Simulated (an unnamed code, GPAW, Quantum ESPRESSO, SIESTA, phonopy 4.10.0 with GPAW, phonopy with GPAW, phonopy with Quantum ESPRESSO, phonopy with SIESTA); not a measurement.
# LaSbTe3 (Pm-3m): zone-centre modes from displaced atoms, part 3 of 3

Aim: the zone-centre modes of LaSbTe3 (Pm-3m) from the forces on displaced atoms, in more than one program.

Quantum ESPRESSO 7.5; DFT LDA, scalar-relativistic, plane waves, JTH PAW pseudopotentials (first level; the others are named where they enter).

So far, highest optical zone-centre mode (no LO-TO term) (cm⁻¹): step 5 (from forces to phonons, Quantum ESPRESSO LDA (own cell)) 140; step 8 (from forces to phonons, GPAW LDA (own cell)) 139; step 12 (force constants by phonopy, SIESTA PBEsol TZP (own cell)) 188.

The structure was built from a prototype and need not be the compound's stable phase.

### 14. Forces on displaced atoms, GPAW LDA dzp

Atomic orbitals (dzp) on a grid make a smaller and less complete basis than plane waves.

This step: DFT LDA, scalar-relativistic, numerical atomic orbitals (dzp), GPAW PAW setups (GPAW 26.7.0).

forces.py reads:

```python
import os
import numpy as np
from ase.io import read, write
from gpaw import GPAW, FermiDirac
from glob import glob
from ase.parallel import parprint, world

def calculator(label):
    return GPAW(mode='lcao', basis='dzp', h=0.14, xc='LDA', kpts={'size': (6, 6, 6), 'gamma': True},
                occupations=FermiDirac(0.1), convergence={'density': 1e-7}, maxiter=200, txt=label + '.txt')

forces = []
for name in sorted(glob('POSCAR-*')):
    atoms = read(name, format='vasp')
    atoms.calc = calculator(name.replace('POSCAR', 'disp'))
    forces.append(atoms.get_forces())
    parprint(name, 'energy', round(atoms.get_potential_energy(), 6), 'eV  largest force', round(float(abs(forces[-1]).max()), 5), 'eV/A', flush=True)
if world.rank == 0:
    np.save('forces.npy', np.array(forces))
```

POSCAR reads:

```
La Sb Te
 1.0000000000000000
     5.5720311999999970    0.0000000000000000    0.0000000000000000
     0.0000000000000000    5.5720311999999970    0.0000000000000000
     0.0000000000000000    0.0000000000000000    5.5720311999999970
 La  Sb  Te 
   1   1   3
Direct
  0.0000000000000000  0.0000000000000000  0.0000000000000000
  0.5000000000000000  0.5000000000000000  0.5000000000000000
  0.5000000000000000  0.5000000000000000  0.0000000000000000
  0.5000000000000000  0.0000000000000000  0.5000000000000000
  0.0000000000000000  0.5000000000000000  0.5000000000000000
```

displace.py reads:

```python
import phonopy
from phonopy.interface.calculator import read_crystal_structure, write_supercells_with_displacements

cell, info = read_crystal_structure('POSCAR', interface_mode='vasp')
ph = phonopy.Phonopy(cell, supercell_matrix=[1, 1, 1], primitive_matrix='P')
ph.generate_displacements(distance=0.03)
write_supercells_with_displacements('vasp', ph.supercell, ph.supercells_with_displacements)
ph.save('phonopy_disp.yaml')
print(len(ph.supercells_with_displacements), 'displaced supercells of', len(ph.supercell), 'atoms')
```

Started as:

```sh
> python displace.py
> mpirun -n 4 gpaw python forces.py
```

Output:

```text
POSCAR-001 energy -21.061296 eV  largest force 0.06335 eV/A
POSCAR-002 energy -21.060437 eV  largest force 0.12968 eV/A
POSCAR-003 energy -21.059118 eV  largest force 0.17373 eV/A
```

Worked out from the results:

```
net force left over, by displaced cell : 0.00183, 1.20e-4, 0.00282 eV/Å
```

The largest force components lie between 0.063 and 0.17 eV/Å.

### 15. From forces to phonons, GPAW LDA dzp

phonons.py reads:

```python
import numpy as np
import phonopy

ph = phonopy.load('phonopy_disp.yaml', produce_fc=False, is_nac=False)
f = np.load('forces.npy')
ph.forces = f - f.mean(axis=1, keepdims=True)
ph.produce_force_constants()
ph.symmetrize_force_constants()
ph.run_qpoints([[0, 0, 0]])
print('THz', np.round(ph.qpoints.frequencies[0], 3))
ph.set_irreps([0, 0, 0], degeneracy_tolerance=0.05)
ph.show_irreps()
```

Started as:

```sh
> python phonons.py
```

Output:

```text
THz [-2.876 -2.876 -2.876 -2.031 -2.031 -2.031 -1.448 -1.448 -1.448 -0.
  0.     0.     4.635  4.635  4.635]

-------------------------------
  Irreducible representations
-------------------------------
q-point: [0. 0. 0.]
Point group: m-3m
Point group at q-point: m-3m

Original rotation matrices:

     1         2         3         4         5         6
 --------  --------  --------  --------  --------  --------
  1  0  0  -1  0  0   0 -1  0   0  1  0  -1  0  0   1  0  0
  0  1  0   0 -1  0   1  0  0  -1  0  0   0 -1  0   0  1  0
  0  0  1   0  0 -1   0  0  1   0  0 -1   0  0  1   0  0 -1

     7         8         9        10        11        12
 --------  --------  --------  --------  --------  --------
[...]
13        14        15        16        17        18
 --------  --------  --------  --------  --------  --------
[...]
37        38        39        40        41        42
[...]
43        44        45        46        47        48
[...]
Transformation matrix:

 1.000  0.000  0.000
 0.000  1.000  0.000
[...]
C2        sgd       C3        S6        C4        S4
[...]
C3        S6        C2        sgd       C3        S6
[...]
C4        S4        C3        S6        C4        S4
[...]
C3        S6        C2        sgd       C3        S6
 --------  --------  --------  --------  --------  --------
[...]
C2        sgd       C3        S6        C4        S4
 --------  --------  --------  --------  --------  --------
[...]
0  0 -1   0  0  1   0  0 -1   0  0  1   0  0 -1   0  0  1
  0 -1  0   0  1  0  -1  0  0   1  0  0   0  1  0   0 -1  0

Character table:

  1 (  -2.876): T1u
    ( 3,   0.0) ( 3, 180.0) ( 1,   0.0) ( 1, 180.0) ( 1, 180.0) ( 1,   0.0)
    ( 1,   0.0) ( 1, 180.0) ( 1, 180.0) ( 1,   0.0) ( 1, 180.0) ( 1,   0.0)
    ( 1, 180.0) ( 1,   0.0) ( 1, 180.0) ( 1,   0.0) ( 0,   0.0) ( 0,   0.0)
[...]
4 (  -2.031): T2u
[...]
7 (  -1.448): T1u
[...]
10 (  -0.000): T1u
[...]
13 (   4.635): T1u
[...]
( 0,   0.0) ( 0,   0.0) ( 1, 180.0) ( 1,   0.0) ( 0,   0.0) ( 0,   0.0)
    ( 1, 180.0) ( 1,   0.0) ( 0,   0.0) ( 0,   0.0) ( 1,   0.0) ( 1, 180.0)
```

Numbers from this step:

```
highest optical zone-centre mode (no LO-TO term) : 154.6 cm⁻¹
lowest optical zone-centre mode                  : -95.93 cm⁻¹
```

No LO-TO term; unit eigenvectors of the mass-weighted matrix. Modes at Γ, with each element's share of the kinetic energy (negative means imaginary):

```tsv
mode	frequency (cm⁻¹)	symmetry	La %	Sb %	Te %
1	-95.9	T1u	33	16	50
2	-95.9	T1u	33	16	51
3	-95.9	T1u	33	16	50
4	-67.8	T2u	0	0	100
5	-67.8	T2u	0	0	100
6	-67.8	T2u	0	0	100
7	-48.3	T1u	45	46	9
8	-48.3	T1u	45	46	9
9	-48.3	T1u	45	46	9
10	0.0	T1u	22	19	59
11	0.0	T1u	22	19	59
12	0.0	T1u	22	19	59
13	154.6	T1u	0	19	81
14	154.6	T1u	0	19	81
15	154.6	T1u	0	19	81
```

Displacements in mode 2 (-95.9 cm⁻¹), the largest set to 1:
```
La1 -0.06  0.27  1.00
Sb2 -0.04  0.20  0.74
Te3  0.05 -0.24  0.02
Te4  0.05  0.00 -0.91
Te5  0.00 -0.24 -0.91
```

Displacements in mode 13 (154.6 cm⁻¹), the largest set to 1:
```
La1 -0.05  0.00  0.00
Sb2 -0.52  0.00  0.00
Te3 -0.22  0.00  0.00
Te4 -0.22  0.00  0.00
Te5  1.00  0.00  0.00
```

The highest optical mode goes from 140 cm⁻¹ in the first level to 155 cm⁻¹ in the same cell.

### 16. Side by side: Quantum ESPRESSO LDA JTH PAW 40 (own cell) and GPAW LDA dzp

Worked out from the results:

- root-mean-square difference: 7.47 cm⁻¹
- largest difference: 14.23 cm⁻¹

Optical modes, paired by symmetry label. Frequencies side by side, by row:

```tsv
q (reciprocal lattice)	mode	Quantum ESPRESSO LDA JTH PAW 40 (own cell) (cm⁻¹)	GPAW LDA dzp (cm⁻¹)
0 0 0	1	-96.94	-95.93
0 0 0	2	-96.94	-95.93
0 0 0	3	-96.94	-95.93
0 0 0	4	-70.42	-67.75
0 0 0	5	-70.42	-67.75
0 0 0	6	-70.42	-67.75
0 0 0	7	-51.82	-48.29
0 0 0	8	-51.82	-48.29
0 0 0	9	-51.82	-48.29
0 0 0	13	140.4	154.6
0 0 0	14	140.4	154.6
0 0 0	15	140.4	154.6
```

The largest difference on the solved modes is 14.2 cm⁻¹, 10 % of the first level's highest frequency, on a mode that goes from 140 to 155 cm⁻¹.

### 17. The ladder

Results are set side by side.

Optical modes at the zone centre, no LO-TO term. Levels:

```tsv
level	volume (Å³/atom)	highest (cm⁻¹)	median (cm⁻¹)	lowest optical (cm⁻¹)	imaginary modes
Quantum ESPRESSO LDA JTH PAW 40 (own cell)	34.6	140.4	-61.1	-96.9	9
GPAW LDA 600 (own cell)	34.36	138.7	-60.4	-96.4	9
SIESTA PBEsol TZP (own cell)	34.56	188.2	-64	-102.7	9
GPAW LDA dzp	34.6	154.6	-58	-95.9	9
```

The highest mode spans 138.7 to 188.2 cm⁻¹ over the rows.

### 18. What came out

| Property | Result |
| --- | --- |
| space group after relaxation | Pm-3m |
| highest and lowest optical mode, Quantum ESPRESSO LDA JTH PAW 40 (own cell) | 140 and -97 cm⁻¹ |
| highest and lowest optical mode, GPAW LDA 600 (own cell) | 139 and -96 cm⁻¹ |
| highest and lowest optical mode, SIESTA PBEsol TZP (own cell) | 188 and -103 cm⁻¹ |
| highest and lowest optical mode, GPAW LDA dzp | 155 and -96 cm⁻¹ |
| highest optical zone-centre mode (no LO-TO term) (first level) | 140.4 cm⁻¹ |

In words: With Quantum ESPRESSO LDA the optical modes of LaSbTe3 at the zone centre run from 97i to 140 cm⁻¹, so the structure is a saddle point at this level. In the first level's cell, GPAW LDA dzp misses Quantum ESPRESSO LDA JTH PAW 40 by 5.3 % of its highest frequency (root mean square). Each in its own relaxed cell, GPAW LDA 600 misses Quantum ESPRESSO LDA JTH PAW 40 by 0.72 %, and SIESTA PBEsol TZP, the farthest, misses it by 18 % of its highest frequency (root mean square). Of the further levels GPAW LDA 600 (own cell) and GPAW LDA dzp stand closest, 5.8 % apart by the same measure. Imaginary modes count as negative numbers here; near zero a small change of the force constants moves a frequency far, so these shares overstate differences in soft modes and another measure could rank the levels otherwise. Where modes are paired by rank, a crossing of modes can hide larger changes than these shares show. Every level has imaginary modes at the zone centre, so this structure is a saddle point. These are harmonic frequencies at zero temperature: anharmonic shifts and linewidths and thermal expansion are left out. Spin-orbit coupling is left out, which can matter for the heavy elements here. In a metal the frequencies hang on the k mesh and the smearing, most of all near Kohn anomalies. The unnamed code's run uses PAW files made for PBE under another functional. The structure is a hypothetical one, built on a prototype. The electrons are smeared by 0.1 eV in the forces, which acts like an electron temperature; in a metal or semimetal, modes can move by several per cent with it and with the k mesh.

[Host names and launcher messages were left out of these logs when they were recorded.]

[Logs are printed without paths, hosts, clocks, repeated set-up lines and the standing remarks that a program may print on its own settings, such as how far it seeks lower states.]

[Hosts, paths, dates, database ids (printed as entryN), source tags and the programs' standing remarks are cut or masked in the printed files.]
